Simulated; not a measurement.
# CdF2 (fluorite (111) film, 2 layers): band gap by G0W0 on LDA

How far does one-shot GW move the LDA gap of CdF2 (fluorite (111) film, 2 layers)?

Calculated with an electronic-structure code; LDA, then G0W0 on it, plane waves, PAW.

This is a report of a sequence of runs, with most program output left out.

## (1) The structure

The cell holds 6 atoms: 4 F and 2 Cd. Its edges and angles: a = 3.810 Å, b = 3.810 Å, c = 36.500 Å, α = 90.0°, β = 90.0°, γ = 120.0°. It derives from CdF2. Vacuum lies along c.

Coordinates:

```cif
data_structure
_symmetry_space_group_name_H-M 'P 1'
_symmetry_Int_Tables_number 1
_cell_length_a 3.8099
_cell_length_b 3.8099
_cell_length_c 36.5000
_cell_angle_alpha 90.000
_cell_angle_beta 90.000
_cell_angle_gamma 120.000
_cell_volume 458.83
loop_
_atom_site_label
_atom_site_type_symbol
_atom_site_fract_x
_atom_site_fract_y
_atom_site_fract_z
_atom_site_occupancy
F1 F 0.66667 0.33333 0.52131 1
Cd2 Cd 0.00000 0.00000 0.54261 1
F3 F 0.33333 0.66667 0.56392 1
F4 F 0.33333 0.66667 0.43608 1
Cd5 Cd 0.66667 0.33333 0.45739 1
F6 F 0.00000 0.00000 0.47869 1
```

The start is a generated structure, not a measured one. The default PAW set here is soft_2. Its files were made with PBE. The Coulomb interaction is cut off across the vacuum.

## (2) Relaxation

The structure is relaxed first.

This step: DFT, LDA, plane waves, PAW.

Contents of input.yaml:

```yaml
crystal:
  lattice:
    - [3.809891337, 0.0, 0.0]
    - [-1.9049456685, 3.2994626835, 0.0]
    - [0.0, 0.0, 36.5]
  atoms:
    - { symbol: F, position: [0.6666666667, 0.3333333333, 0.5213065976] }
    - { symbol: Cd, position: [0.0, 0.0, 0.5426131952] }
    - { symbol: F, position: [0.3333333333, 0.6666666667, 0.5639197928] }
    - { symbol: F, position: [0.3333333333, 0.6666666667, 0.4360802072] }
    - { symbol: Cd, position: [0.6666666667, 0.3333333333, 0.4573868048] }
    - { symbol: F, position: [0.0, 0.0, 0.4786934024] }
  periodic: [true, true, false]
kpoints:
  mp_grid: { grid: [6, 6, 1] }
hamiltonian:
  xc: lda
scf:
  occupations: { method: fermi_dirac, width: 0.02 }
relax:
  f_tol: 0.02
  max_steps: 100
output:
  write_density: true
  write_potential: true
  elf: true
  volumetric_format: npy
```

Launch:

```bash
> dft run input.yaml --threads 8 --pin off --max-ram 17510MiB --backend cpu --events-out ev --progress --plain --runs-dir out
```

The job ended after 4.6 s (8 threads of Arm Neoverse V1, shared host; peak memory 0.87 GiB; 32 s of CPU time).

Relaxation path:

```csv
step,energy less that of the first step (eV),largest force component (eV/Å)
1,0.0000,0.2260
2,-0.0374,0.1173
3,-0.0397,0.0366
4,-0.0399,0.0109
```

The run keeps the 12 symmetry operations that it works with, so distortions that break them were not tested.

The atoms that moved most (Å):

| atom | dx | dy | dz | length |
| --- | --- | --- | --- | --- |
| F4 | 0.000 | 0.000 | 0.115 | 0.115 |
| F3 | 0.000 | 0.000 | -0.115 | 0.115 |
| Cd2 | 0.000 | 0.000 | -0.059 | 0.059 |
| Cd5 | 0.000 | 0.000 | 0.059 | 0.059 |
| F1 | 0.000 | 0.000 | -0.008 | 0.008 |
| F6 | 0.000 | 0.000 | 0.008 | 0.008 |

The relaxed structure:

```xyz
6
Lattice="3.8099 0.0000 0.0000 -1.9049 3.2995 0.0000 0.0000 0.0000 36.5000" Properties=species:S:1:pos:R:3
F     1.9049    1.0998   19.0196
Cd    0.0000    0.0000   19.7465
F     0.0000    2.1996   20.4679
F     0.0000    2.1996   16.0321
Cd    1.9049    1.0998   16.7535
F     0.0000    0.0000   17.4804
```

The program's warnings for this run: xc potential rough in thin density.

## (3) Bands along the symmetry lines

Levels along a band path and on the mesh show where this functional puts the band edges.

The cell differs from the one that the last finished run ended in (c 36.500 → 32.100 Å).

Contents of input.yaml:

```yaml
crystal:
  lattice:
    - [3.809891337, 0.0, 0.0]
    - [-1.9049456685, 3.2994626835, 0.0]
    - [0.0, 0.0, 32.1]
  atoms:
    - { symbol: F, position: [0.6666666667, 0.3333333333, 0.5239736526] }
    - { symbol: Cd, position: [0.0, 0.0, 0.5466191517] }
    - { symbol: F, position: [0.3333333333, 0.6666666667, 0.5690935133] }
    - { symbol: F, position: [0.3333333333, 0.6666666667, 0.4309064867] }
    - { symbol: Cd, position: [0.6666666667, 0.3333333333, 0.4533808483] }
    - { symbol: F, position: [0.0, 0.0, 0.4760263474] }
  periodic: [true, true, false]
kpoints:
  mp_grid: { grid: [6, 6, 1] }
  band_path:
    path:
      - [0, 0, 0]
      - [0.5, 0, 0]
      - [0.3333333333333, 0.3333333333333, 0]
      - [0, 0, 0]
    npoints: 10
hamiltonian:
  xc: lda
scf:
  occupations: { method: fermi_dirac, width: 0.02 }
  n_extra_bands: 6
output:
  eigenvalues: true
  forces: true
  stress: true
  write_density: true
  write_potential: true
  elf: true
  volumetric_format: npy
```

Elapsed: 3.3 s, on 8 threads; peak memory 0.92 GiB.

This step gave:

```yaml
filled_bands: 34
gap: 3.195 eV
valence_top_at: M
conduction_bottom_at: Γ
least_direct_gap: 3.457 eV
cell_height: 32.10 Å
thickness_between_outer_atoms: 4.436 Å
ionisation_potential_top_face: 8.374 eV
electron_affinity_top_face: 5.179 eV
```

Over mesh and path the gap is 3.195 eV, from k = (0.500, 0.000, 0.000) to k = Γ. The least direct gap found is 3.457 eV, at k = Γ. The program's warnings for this run: xc potential rough in thin density.

The electronic bands at the labelled points (eV, zero at the top of the highest nominally filled band):

| point | band 31 | band 32 | band 33 | band 34 | band 35 | band 36 | band 37 | band 38 |
| --- | --- | --- | --- | --- | --- | --- | --- | --- |
| Γ | -0.30 | -0.30 | -0.26 | -0.26 | 3.20 | 4.60 | 7.65 | 8.30 |
| halfway | -0.45 | -0.33 | -0.17 | -0.14 | 4.74 | 5.59 | 8.39 | 9.02 |
| M | -0.40 | -0.36 | -0.07 | 0.00 | 6.70 | 6.84 | 9.13 | 9.18 |
| halfway | -0.45 | -0.36 | -0.12 | -0.11 | 6.82 | 6.96 | 9.45 | 9.62 |
| K | -0.35 | -0.25 | -0.25 | -0.17 | 7.05 | 7.05 | 10.24 | 10.28 |
| halfway | -0.43 | -0.40 | -0.28 | -0.09 | 5.13 | 5.87 | 8.63 | 9.22 |
| Γ | -0.30 | -0.30 | -0.26 | -0.26 | 3.20 | 4.60 | 7.65 | 8.30 |

Valence density in the ca plane at fractional y = 0.000, with atoms of Cd and F within 0.2 Å of it. It is the smooth field of the valence electrons, not physical close to the nuclei.

Values in e/Å³, 6 rows by 16 columns, each cell a mean:
```
 0  0  0  0  0  0  0  0  1  4  1 10  1  0  0  0
 0  0  0  0  0  0  0  0  0  0  0  1  0  0  0  0
 0  0  0  0  0  0  0  0  0  0  0  0  0  0  0  0
 0  0  0  0  0  0  0  0  0  0  0  0  0  0  0  0
 0  0  0  0  0  0  0  0  0  1  0  2  0  0  0  0
 0  0  0  0  0  0  0  0  2  6  1 15  1  0  0  0
```
Columns run along c (16.0 Å, from fractional 0.19 to 0.69 of the cell), rows up along a (3.8 Å). Atoms in or near the plane, at fractional coordinates: Cd at (0.55, 0.00), F at (0.48, 0.00).

Electrostatic potential energy in the ca plane at fractional y = 0.000, with atoms of Cd and F within 0.2 Å of it. With pseudopotentials it is smooth inside the atoms' cores, unlike the true potential.

Ten even steps from '0' (-31 eV) to '9' (0 eV), each cell a mean:
```
99999999999999999999999600077200015899999999
99999999999999999999999964798510147899999999
99999999999999999999998889999865678999999999
99999999999999999999988788999998899999999999
99999999999999999999987678999999999999999999
99999999999999999999987778999999999999999999
99999999999999999999998889999887889999999999
99999999999999999999999988998642368999999999
99999999999999999999999820387300026899999999
99999999999999999999999400066100005899999999
```
Columns run along c (16.0 Å, from fractional 0.19 to 0.69 of the cell; values clipped at the 3rd and 97th percentile), rows up along a (3.8 Å). Atoms in or near the plane, at fractional coordinates: Cd at (0.55, 0.00), F at (0.48, 0.00).

## (4) The quasiparticle correction

G0W0 replaces the xc potential by a self-energy built once from the orbitals of the start. Levels are corrected in the window of bands that the input names, at points of the mesh.

This step: G0W0 on LDA, plane waves, PAW.

input.yaml, the sections that differ from step 3:

```yaml
kpoints:
  mp_grid: { grid: [6, 6, 1] }
scf:
  occupations: { method: fixed }
  convergence: { dr2_threshold: 1.0e-10 }
gw:
  n_empty_bands: 480
  ecut_chi: 65.0
  qp_bands: [v2, c2]
  qp_kpoints: band_edges
  screening: { model: contour_deformation }
# crystal, hamiltonian: as in step 3
# output: removed
```

Wall time 2.6 min (8 threads); peak memory 5.2 GiB; 20 min of CPU time.

Numbers from this step:

```yaml
bands_summed: 514
plane_waves_in_the_screening_matrix: 517
q_points_in_the_mesh: 36
g0w0_gap_over_the_corrected_points: 6.546 eV
k_of_the_valence_top: 0, -0.5, 0
k_of_the_conduction_bottom: 0, 0, 0
starting_gap_on_the_mesh: 3.195 eV
z_at_the_valence_top: 0.7691
z_at_the_conduction_bottom: 0.8617
least_direct_g0w0_gap_over_the_corrected_points: 6.926 eV
```

Over all 7 irreducible mesh points the G0W0 gap is 6.546 eV, from k = (0.000, -0.500, 0.000) to k = Γ. The LDA gap of this run on the mesh is 3.195 eV. The two states that bound the G0W0 gap lie that far apart at the start, so the correction of the gap is 6.546 − 3.195 = +3.351 eV. The program's warnings for this run: eigensolver not converged. The program marks 3 of the 28 corrected levels as in doubt (energies apart), neither edge state among them.

Labels follow the order of the start: v1 is the top filled band, c1 the lowest empty one; levels that stay degenerate share a row, the window can cut a multiplet, doubted levels are not marked in this list, bands outside the window were not corrected, and the list may be a part of the corrected levels. Levels before and after the correction, in eV, zero at the valence-band top of each column:

```csv
,conduction bottom,valence top
Kohn-Sham,3.20,0.00
G0W0,6.55,0.00
```

|  | level | occupation | energy (eV) |
| --- | --- | --- | --- |
| Kohn-Sham | Γ v2-v1 | 2 | -0.262 |
| Kohn-Sham | Γ c1 | 0 | 3.195 |
| Kohn-Sham | Γ c2 | 0 | 4.599 |
| Kohn-Sham | (0 -0.5 0) v2 | 2 | -0.070 |
| Kohn-Sham | (0 -0.5 0) v1 | 2 | 0.000 |
| Kohn-Sham | (0 -0.5 0) c1 | 0 | 6.695 |
| Kohn-Sham | (0 -0.5 0) c2 | 0 | 6.843 |
| G0W0 | Γ v2-v1 | 2 | -0.379 |
| G0W0 | Γ c1 | 0 | 6.546 |
| G0W0 | Γ c2 | 0 | 8.041 |
| G0W0 | (0 -0.5 0) v2 | 2 | -0.115 |
| G0W0 | (0 -0.5 0) v1 | 2 | 0.000 |
| G0W0 | (0 -0.5 0) c1 | 0 | 10.559 |
| G0W0 | (0 -0.5 0) c2 | 0 | 10.690 |

The parts of the quasiparticle energy for the two states that bound the G0W0 gap, in eV on the run's own scale (QP = start + Σx + Σc − Vxc, with Σc at the quasiparticle energy):

| edge | k | band | start | Σx | Σc | Vxc | Z | QP |
| --- | --- | --- | --- | --- | --- | --- | --- | --- |
| valence top | (0.000, -0.500, 0.000) | 34 | −8.374 | −33.243 | 5.441 | −26.183 | 0.769 | −9.994 |
| conduction bottom | Γ | 35 | −5.179 | −9.141 | −3.069 | −13.942 | 0.862 | −3.448 |

## (5) Spin-orbit coupling in LDA

This run has two-component orbitals with spin-orbit coupling.

This step: DFT, LDA with spin-orbit coupling, plane waves, PAW.

input.yaml, the sections that differ from step 4:

```yaml
kpoints:
  mp_grid: { grid: [6, 6, 1] }
  band_path:
    path: [[0.0, 0.0, 0.0], [0.5, 0.0, 0.0], [0.3333333333, 0.3333333333, 0.0]]
    npoints: 1
scf:
  occupations: { method: fixed }
  n_extra_bands: 12
magnetization:
  noncollinear: true
  spin_orbit: true
output:
  eigenvalues: true
  forces: true
  stress: true
  write_density: true
  write_potential: true
  elf: true
  volumetric_format: npy
# crystal, hamiltonian: as in step 4
# gw: removed
```

It took 14 s on 8 threads; peak memory 2.3 GiB.

Numbers from this step:

| Item | Value |
| --- | --- |
| gap | 3.189 eV |
| valence top at | M |
| conduction bottom at | Γ |
| least direct gap | 3.401 eV |
| cell height | 32.10 Å |
| thickness between outer atoms | 4.436 Å |
| ionisation potential (top face) | 8.369 eV |
| electron affinity (top face) | 5.180 eV |

Over mesh and listed points the gap is 3.189 eV, from k = (0.500, 0.000, 0.000) to k = Γ. The least direct gap found is 3.401 eV, at k = Γ. LDA+SOC against LDA: 3.189 − 3.195 = −0.006 eV, with the same mesh, set of files (read in its fully relativistic form for the spin-orbit run) and cutoff, and both edges at the same k points. The spin-orbit run sees mesh and listed points alone, so its gap is an upper bound: the coupling can move an edge off these points, and the change over the zone, its sign included where it is small, is not known. The program's warnings for this run: xc potential rough in thin density.

## (6) The runs together

Each gap is the least one over the points named; times are wall times on shared hosts, not benchmarks. A G0W0 time includes the run's own self-consistent start. Runs with listed points see these and the mesh alone, so an edge that moves elsewhere is missed. Rows marked * are further runs, not shown as steps, whose inputs differ from the G0W0 step on the same start in the columns given; solver thresholds can differ too. Symmetry makes (0.500, 0.000, 0.000) and (0.000, -0.500, 0.000) one point.

```
    level   mesh       files, cutoff  bands summed, screening                         points  gap (eV)             valence top  conduction bottom  least direct gap (eV)     time
      LDA  6×6×1  soft_2 PAW, 420 eV                        -                  mesh and path     3.195   (0.500, 0.000, 0.000)                  Γ                  3.457    3.3 s
  LDA+SOC  6×6×1  soft_2 PAW, 420 eV                        -         mesh and listed points     3.189   (0.500, 0.000, 0.000)                  Γ                  3.401     14 s
G0W0@LDA*  6×6×1  soft_2 PAW, 420 eV               231, 36 eV  all 7 irreducible mesh points     7.179  (0.000, -0.500, 0.000)                  Γ                  7.499     36 s
 G0W0@LDA  6×6×1  soft_2 PAW, 420 eV               514, 65 eV  all 7 irreducible mesh points     6.546  (0.000, -0.500, 0.000)                  Γ                  6.926  2.6 min
```

## (7) Summary of results

```json
{
 "LDA gap over mesh and path": "3.195 eV, from k = (0.500, 0.000, 0.000) to k = Γ",
 "G0W0@LDA gap over all 7 irreducible mesh points": "6.546 eV, from k = (0.000, -0.500, 0.000) to k = Γ",
 "LDA+SOC gap over mesh and listed points": "3.189 eV",
 "GW settings": "6×6×1 mesh, 480 empty bands, screening to 65 eV",
 "known limits": "finite bands, screening cutoff and k mesh; no spin-orbit coupling in G0W0; d shells not analysed; screening cutoff under 40 eV in some runs"
}
```

**Reading.** Over all 7 irreducible mesh points the G0W0 gap is 6.546 eV, from k = (0.000, -0.500, 0.000) to k = Γ. The LDA gap of this run on the mesh is 3.195 eV. The two states that bound the G0W0 gap lie that far apart at the start, so the correction of the gap is 6.546 − 3.195 = +3.351 eV. The valence state moves by −9.994 − (−8.374) = −1.620 eV and the conduction state by −3.448 − (−5.179) = +1.731 eV, on the run's own scale; with 231 bands the edge states move by −2.033 and +1.951 eV, so the split between the edges depends on the bands and cutoff. Both edges that LDA shows over mesh and path lie at k points where levels were corrected. Levels at other points were not corrected, so a lower G0W0 gap elsewhere in the zone is not ruled out. From 231 bands and 36 eV to 514 bands and 65 eV the gap moves by 6.546 − 7.179 = −0.633 eV; bands and screening cutoff rise together, so their parts are not told apart. Two runs can't test a law of convergence, so the limit is not known. LDA+SOC against LDA: 3.189 − 3.195 = −0.006 eV, with the same mesh, set of files (read in its fully relativistic form for the spin-orbit run) and cutoff, and both edges at the same k points. The spin-orbit run sees mesh and listed points alone, so its gap is an upper bound: the coupling can move an edge off these points, and the change over the zone, its sign included where it is small, is not known. What spin-orbit coupling does to the G0W0 levels was not computed, so no sum with the G0W0 gap is formed. For the G0W0 step: the program's warnings for this run: eigensolver not converged. The program marks 3 of the 28 corrected levels as in doubt (energies apart), neither edge state among them. The G0W0 runs are scalar-relativistic. One-shot GW is known to converge slowly in bands for compounds with shallow d shells. The cell holds Cd; the filling of the d shell and its place against the gap were not analysed here. No pair of G0W0 runs that differ in the mesh alone is shown (6×6×1 is a supercell whose nearest images lie 23 Å apart), so the error from the mesh is not known here. G0W0 is shown with one set of atomic data (soft_2 PAW), so the error from the files is not known here. A screening cutoff under 40 eV is crude: G0W0@LDA with 231 bands at 36 eV.

[Paths, hosts, dates, memory and timing lines, banners, echoed tables and standing remarks are left out of the program output.]

[Logs are printed without paths, hosts, clocks, repeated set-up lines and the standing remarks that a program may print on its own settings, such as how far it seeks lower states.]

[Runs of the session that timed out or met a known fault of the program may be left out.]

[Cells called generated may have been cut or substituted from an entry of the Crystallography Open Database or the Materials Project.]

[Hosts, paths, dates, database ids (printed as entryN), source tags and the programs' standing remarks are cut or masked in the printed files.]
